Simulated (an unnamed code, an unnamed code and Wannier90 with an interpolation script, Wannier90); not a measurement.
**Settings in Wannier-interpolated G0W0: BAs (F-43m)**

Aim: vary the Wannier model and the GW settings for BAs (F-43m) and see what the interpolated bands lose.

Method: maximally localised Wannier functions from the overlaps of LDA states (plane waves, PAW), in Wannier90 4.0.3.

### Step 1. Starting point

Symmetry: F-43m, No. 216, cubic system. The conventional cell has a = 4.777 Å, b = 4.777 Å, c = 4.777 Å, α = 90.00°, β = 90.00°, γ = 90.00°. Nearest to B lie 4 As at 2.07 Å. Nearest to As lie 4 B at 2.07 Å. Farther neighbours are not listed.

The cell and positions come from the Crystallography Open Database and are kept as given unless a step says otherwise.

### Step 2. Wannier model on 16×16×16, by Wannier90

Localised functions give a small Hamiltonian that interpolates between mesh points at no cost.

w.win reads:

```
num_iter = 1200
conv_tol = 1.0e-8
conv_window = 5
dis_num_iter = 4000
dis_conv_tol = 1.0e-8
dis_mix_ratio = 0.7
write_hr = true
use_ws_distance = false
num_print_cycles = 50
! dft wannier90 interface
! projections by site (counted from 0) and shell: 1 4P, 0 2S, 0 2P
! states of the run's bands (counted from 1): 1-16
num_bands = 16
num_wann  = 7
dis_win_min = 1.95
dis_win_max = 23.09
dis_froz_min = 1.95
dis_froz_max = 14.97
guiding_centres = true

begin unit_cell_cart
Ang
                      0.0                   2.3885                   2.3885
                   2.3885                      0.0                   2.3885
                   2.3885                   2.3885                      0.0
end unit_cell_cart

begin atoms_frac
B                        0.0                      0.0                      0.0
As                      0.75                     0.75                     0.75
end atoms_frac

mp_grid = 16 16 16

[... the mesh's points ...]
```

Launch:

```console
OMP_NUM_THREADS=1 mpirun -n 8 wannier90.x w > wannier90.x.log
```

Numbers of over 12 decimals in the logs are rounded to 6 here.

Log:

```text
TEM
                                    ------

                              Lattice Vectors (Ang)
                    a_1     0.000000   2.388500   2.388500
                    a_2     2.388500   0.000000   2.388500
                    a_3     2.388500   2.388500   0.000000

                   Unit Cell Volume:      27.25246  (Ang^3)

                        Reciprocal-Space Vectors (Ang^-1)
                    b_1    -1.315299   1.315299   1.315299
                    b_2     1.315299  -1.315299   1.315299
                    b_3     1.315299   1.315299  -1.315299

 *----------------------------------------------------------------------------*
 |   Site       Fractional Coordinate          Cartesian Coordinate (Ang)     |
 +----------------------------------------------------------------------------+
 | b    1   0.00000   0.00000   0.00000   |    0.00000   0.00000   0.00000    |
 | as   1   0.75000   0.75000   0.75000   |    3.58275   3.58275   3.58275    |
 *----------------------------------------------------------------------------*
                                ------------
                                K-POINT GRID
                                ------------

             Grid size = 16 x 16 x 16      Total points = 4096

 *---------------------------------- MAIN ------------------------------------*
 |  Number of Wannier Functions               :                 7             |
 |  Number of Objective Wannier Functions     :                 7             |
 |  Number of input Bloch states              :                16             |
 |  Output verbosity (1=low, 5=high)          :                 1             |
 |  Timing Level (1=low, 5=high)              :                 1             |
 |  Optimisation (0=memory, 3=speed)          :                 3             |
 |  Length Unit                               :               Ang             |
 |  Post-processing setup (write *.nnkp)      :                 F             |
 |  Using Gamma-only branch of algorithms     :                 F             |
 *----------------------------------------------------------------------------*
 *------------------------------- WANNIERISE ---------------------------------*
 |  Total number of iterations                :              1200             |
 |  Number of CG steps before reset           :                 5             |
 |  Trial step length for line search         :             2.000             |
 |  Convergence tolerence                     :         0.100E-07             |
 |  Convergence window                        :                 5             |
 |  Iterations between writing output         :                50             |
 |  Iterations between backing up to disk     :               100             |
 |  Write r^2_nm to file                      :                 F             |
[...]
Sum of centres and spreads ( 10.748250, 10.748250, 10.748250 )    19.79368169

      0     0.198E+02     0.0000000000       19.7936816880       3.40  <-- CONV
        O_D=      0.1301545 O_OD=      5.1512228 O_TOT=     19.7936817 <-- SPRD
 ------------------------------------------------------------------------------
 Cycle:      1
[...]
Sum of centres and spreads ( 10.748250, 10.748250, 10.748250 )    19.58801245

      1    -0.206E+00     0.1489531474       19.5880124548       3.45  <-- CONV
        O_D=      0.1156212 O_OD=      4.9600869 O_TOT=     19.5880125 <-- SPRD
 Delta: O_D= -0.1453329E-01 O_OD= -0.1911359E+00 O_TOT= -0.2056692E+00 <-- DLTA
 ------------------------------------------------------------------------------
 Cycle:     50
[...]
Sum of centres and spreads ( 10.748250, 10.748250, 10.748250 )    18.77179484

     50    -0.367E-04     0.0022525910       18.7717948401       5.35  <-- CONV
        O_D=      0.1700733 O_OD=      4.0894172 O_TOT=     18.7717948 <-- SPRD
 Delta: O_D=  0.6366872E-04 O_OD= -0.1003206E-03 O_TOT= -0.3665188E-04 <-- DLTA
 ------------------------------------------------------------------------------
 Cycle:    100
[...]
Sum of centres and spreads ( 10.748250, 10.748250, 10.748250 )    18.77156167

    100    -0.139E-07     0.0001204494       18.7715616722       7.22  <-- CONV
        O_D=      0.1717568 O_OD=      4.0875006 O_TOT=     18.7715617 <-- SPRD
 Delta: O_D=  0.2991820E-06 O_OD= -0.3130829E-06 O_TOT= -0.1390084E-07 <-- DLTA
 ------------------------------------------------------------------------------

             <<<     Delta < 1.000E-08  over  5 iterations     >>>
             <<< Wannierisation convergence criteria satisfied >>>

 Final State
[...]
WF centre and spread    6  ( -0.000000, -0.000000, -0.000000 )     2.58500974
  WF centre and spread    7  ( -0.000000,  0.000000, -0.000000 )     2.58500974
  Sum of centres and spreads ( 10.748250, 10.748250, 10.748250 )    18.77156139

         Spreads (Ang^2)       Omega I      =    14.512304317
        ================       Omega D      =     0.171776657
                               Omega OD     =     4.087480418
    Final Spread (Ang^2)       Omega Total  =    18.771561393
 ------------------------------------------------------------------------------

 Writing checkpoint file w.chk... done

 *---------------------------------------------------------------------------*
 |                               PLOTTING                                    |
 *---------------------------------------------------------------------------*

 All done: wannier90 exiting
```

Numbers from this step:

```yaml
gauge_invariant_spread: 14.51 Å²
diagonal_spread: 0.1718 Å²
off_diagonal_spread: 4.087 Å²
total_spread: 18.77 Å²
disentanglement_steps: 207
r_m_s_interpolation_error: 0.004680 eV
r_m_s_error_near_the_gap: 0.006616 eV
```

Near the gap the model misses directly solved bands by 6.6 meV r.m.s. and by 45 meV at most in the window tested. This tests the starting bands, not the corrections carried with them.

### Step 3. Wannier model on 16×16×16, by the program's own minimiser

This step: maximally localised Wannier functions, LDA, plane waves, PAW.

input.yaml reads:

```yaml
crystal:
  lattice:
    - [0.0, 2.3885, 2.3885]
    - [2.3885, 0.0, 2.3885]
    - [2.3885, 2.3885, 0.0]
  atoms:
    - { symbol: B, position: [0.0, 0.0, 0.0] }
    - { symbol: As, position: [0.75, 0.75, 0.75] }
kpoints:
  mp_grid: { grid: [8, 8, 8] }
hamiltonian:
  xc: lda
scf:
  occupations: { method: fixed }
  n_extra_bands: 30
output:
  wannier:
    kmesh: [16, 16, 16]
    projections:
      - { species: As, l: p, shell: 4 }
      - { species: B, l: s, shell: 2 }
      - { species: B, l: p, shell: 2 }
    minimise: true
    write_hr: true
    seedname: w
    conv_tol: 1.0e-06
    max_iter: 20000
    stability_check: false
    disentanglement:
      window: [1.95, 23.09]
      frozen_window: [1.95, 14.97]
      conv_tol: 1.0e-08
```

Launch:

```console
dft run input.yaml --threads 12 --pin off --max-ram 22118MiB --backend cpu --events-out ev --progress --plain --runs-dir out
```

Log:

```text
scf.n_extra_bands = 30 over 9 filled bands (N_el = 18.0): the run solves 39 bands
Engine: dft, aarch64-unknown-linux-gnu
Pseudopotentials: kind: paw
Pseudopotential: B, paw, valence charge 3, recommended cutoff 420 eV (normal), B.paw
Pseudopotential: As, paw, valence charge 15, recommended cutoff 420 eV (normal), As.paw
Functional definition: SPW92
  exchange = slater_x
  correlation = pw_c
Crystal: 2 atoms, lattice volume = 27.252 Å³
Basis set: ecut = 420 eV, 531 PW (Γ)
Bands: 39, of which v1, the nominal top of the filled ones, is band 9 counted from 1 (8 counted from 0)
Symmetry: 24 space group operations
Space group: F-43m (ITA 216), of the structure as read, at distance tolerance 3.0e-5 Å
k-points: 29 of 512 (time reversal used)
Non-local potential: B, projectors of the file, l = 0: 2, l = 1: 2, l = 2: 1
Non-local potential: As, projectors of the file, l = 0: 2, l = 1: 2, l = 2: 3, l = 3: 1
PAW form: soft (Blöchl's): semilocal exchange-correlation on the pseudo side does not see the compensation charge
PAW frozen core: B, regenerated for the run's functional, and the local potential with it (the file was generated under x = pbe(κ = 0.804, μ = 0.219515), c = pbe(β = 0.066725))
PAW frozen core: As, regenerated for the run's functional, and the local potential with it (the file was generated under x = pbe(κ = 0.804, μ = 0.219515), c = pbe(β = 0.066725))
PAW one-centre angular grid: B, 110 points (default); XC on 64 Gauss nodes
PAW one-centre angular grid: As, 590 points (default); XC on 64 Gauss nodes
[...]
SCF 1 converged in 6 iterations: F = -4923.516982 eV  dr2 = 2.34e-9
[...]
NSCF: frozen V_eff on 148 k-points
the Wannier pass solved 148 of the 4096 points of its mesh, and has the states at the others by symmetry: states obtained by the crystal's operations at points that were solved too leave a residual of 5.22e-13 eV (read by the count's bands and the next), within 5.56e-6 eV
SCF converged after 6 iterations
Free energy (F): -4923.516982 eV
Harris-Foulkes:  -4923.516982 eV  (|F-HF|=7.73e-10)
Internal energy: -4923.516982 eV  (E = F + TS)
E sigma→0 (E₀):  -4923.516982 eV
Fermi energy:    10.841511 eV
--- Per-component energies (eV) ---
  E_band       = -216.226069
  E_kinetic    = 152.620833
  E_local      = -1703.062560  (includes V_loc(G=0)·N_el)
  E_nonlocal   = -651.996130
  E_hartree    = 941.459882
  E_xc         = -111.065603
  E_vxc        = -117.900402  (∫ρ·V_xc dr)
  E_paw        = -1827.819480  (= ΣΔE_a)
  E_vpaw       = 221.191762  (= ΣTr[D̂ρ^β])
  E_aug_tail   = 0.000008  (compensation charges beyond the density's cutoff)
  E_ewald      = -1725.774997
  E_core_change = 2.121064  (= ΣΔE_core)
  E_smearing   = -0.000000  (= −TS)
  E_closure    = -0.000000  (closes the sum)
  Σ components = -4923.516982   (vs F -4923.516982, Δ=0.00e0)
--- Band table (eV; the first three rows and the last of 29) ---
  k-point 0: bands = [... 5 lower, -4.5503, 10.8415, 10.8415, 10.8415, 14.0943, 14.0943, 14.0943, 15.4883, ... 26 higher]
  k-point 1: bands = [... 5 lower, -4.2952, 8.8845, 10.4044, 10.4044, 14.1948, 14.6690, 14.6690, 16.7611, ... 26 higher]
  k-point 2: bands = [... 5 lower, -3.5532, 5.9213, 9.6964, 9.6964, 13.8744, 15.4668, 15.4668, 18.6497, ... 26 higher]
  k-point 28: bands = [... 5 lower, -0.2758, 2.9178, 5.3445, 5.6415, 16.0407, 16.6952, 17.5480, 17.8900, ... 26 higher]
Wannier search: line search 1 of at most 20000: gauge-dependent spread (as the search counts it) 5.0766498 Å², largest recent change 2.1e-1 Å² against conv_tol 1.0e-6 Å², 0 stops escaped
```

Wall time 10 s (12 threads); peak memory 2.1 GiB; 43 s of CPU time.

In the SCF lines HF is the Harris–Foulkes energy and dr2 the Hartree energy of the density residual, in eV; the loop may stop once dr2 is under the threshold and the program's other checks hold. Hψ counts applications of the Hamiltonian.

This step gave:

```yaml
gauge_invariant_spread: 14.51 Å²
diagonal_spread: 0.1717 Å²
off_diagonal_spread: 4.088 Å²
total_spread: 18.77 Å²
least_projectability: 0.1279
localisation_steps: 83
disentanglement_steps: 159
r_m_s_interpolation_error: 0.004684 eV
r_m_s_error_near_the_gap: 0.006622 eV
```

Near the gap the model misses directly solved bands by 6.6 meV r.m.s. and by 45 meV at most in the window tested. This tests the starting bands, not the corrections carried with them.

Frozen up to 4.13 eV; above it the model need not follow the bands. Electronic bands along the path, in eV, zero at the valence-band top; v1 is the highest filled band, c1 the lowest empty one:

```csv
point,v3,v2,v1,c1,c2,c3,c4
Γ,0.00,0.00,0.00,3.25,3.25,3.25,4.74
halfway,-4.07,-2.70,-2.70,1.61,4.55,7.34,7.34
X,-8.41,-4.07,-4.07,1.34,1.43,11.25,11.25
halfway,-8.30,-4.91,-3.92,1.54,2.74,10.60,10.72
U,-8.03,-5.96,-3.48,1.99,5.67,9.15,9.85
jump to K,-8.03,-5.96,-3.48,1.99,5.67,9.15,9.85
halfway,-5.11,-3.78,-1.13,3.94,4.88,5.73,6.91
Γ,0.00,0.00,0.00,3.25,3.25,3.25,4.74
halfway,-4.92,-1.15,-1.15,3.03,4.63,4.63,7.83
L,-8.74,-1.81,-1.81,2.67,4.76,4.76,8.72
halfway,-8.23,-4.54,-3.07,3.92,4.81,7.42,8.99
W,-7.92,-5.50,-5.20,5.20,5.85,7.05,8.29
halfway,-8.20,-4.81,-4.70,2.87,2.91,9.63,9.87
X,-8.41,-4.07,-4.07,1.34,1.43,11.25,11.25
```

The same for Kohn-Sham, solved directly:

```csv
point,v3,v2,v1,c1,c2,c3,c4
Γ,0.00,0.00,0.00,3.25,3.25,3.25,4.65
X,-8.41,-4.07,-4.07,1.34,1.43,11.25,11.25
U,-8.03,-5.96,-3.48,1.99,5.48,9.15,9.66
K,-8.03,-5.96,-3.48,1.99,5.48,9.15,9.66
Γ,0.00,0.00,0.00,3.25,3.25,3.25,4.65
L,-8.74,-1.81,-1.81,2.67,4.76,4.76,8.72
W,-7.92,-5.50,-5.20,5.20,5.85,6.71,7.05
X,-8.41,-4.07,-4.07,1.34,1.43,11.25,11.25
```

The first set of electronic bands as a text plot (rows in eV, shown from -8.0 to 4.7 only):

```
    4.5 |+ +   +                 +++  ++   ++     ++++  +   +
    3.9 |               +      ++++++     +          +++    +
    3.4 |++     +            ++     ++++++++       ++        +
    2.9 | ++     +     +    +               +++++++
    2.3 |   +     ++       +                                  +
    1.8 |    +++    + + +++                                    +
    1.3 |       ++++++++                                        +
    0.8 |
    0.2 |*                           ***
   -0.3 | *                       ****  **
   -0.8 |  *                     *  *     **
   -1.4 |   *                  **   *    *  ***
   -1.9 |   ***              **   **           *****
   -2.4 |                   *             *        ***
   -3.0 |    ****          *     ***                * *
   -3.5 |        *       **                *           *
   -4.0 |      *  *******       **                   *  *      **
   -4.6 |                      *                      *       *
   -5.1 |       *      *     ** *           *          * *****
   -5.6 |               **  *                           ****
   -6.1 |        *        **   *             *
   -6.7 |                    **
   -7.2 |         **        *                 *
   -7.7 |                  *                   *        ****
         Γ           X  U|K            Γ         L        W     X
```

(Part 1 of 3 ends here.)

[Paths, hosts, dates, memory and timing lines, banners, echoed tables and standing remarks are left out of the program output.]

[Logs are printed without paths, hosts, clocks, repeated set-up lines and the standing remarks that a program may print on its own settings, such as how far it seeks lower states.]

[Runs of the session that timed out or met a known fault of the program may be left out.]

[Hosts, paths, dates, database ids (printed as entryN), source tags and the programs' standing remarks are cut or masked in the printed files.]
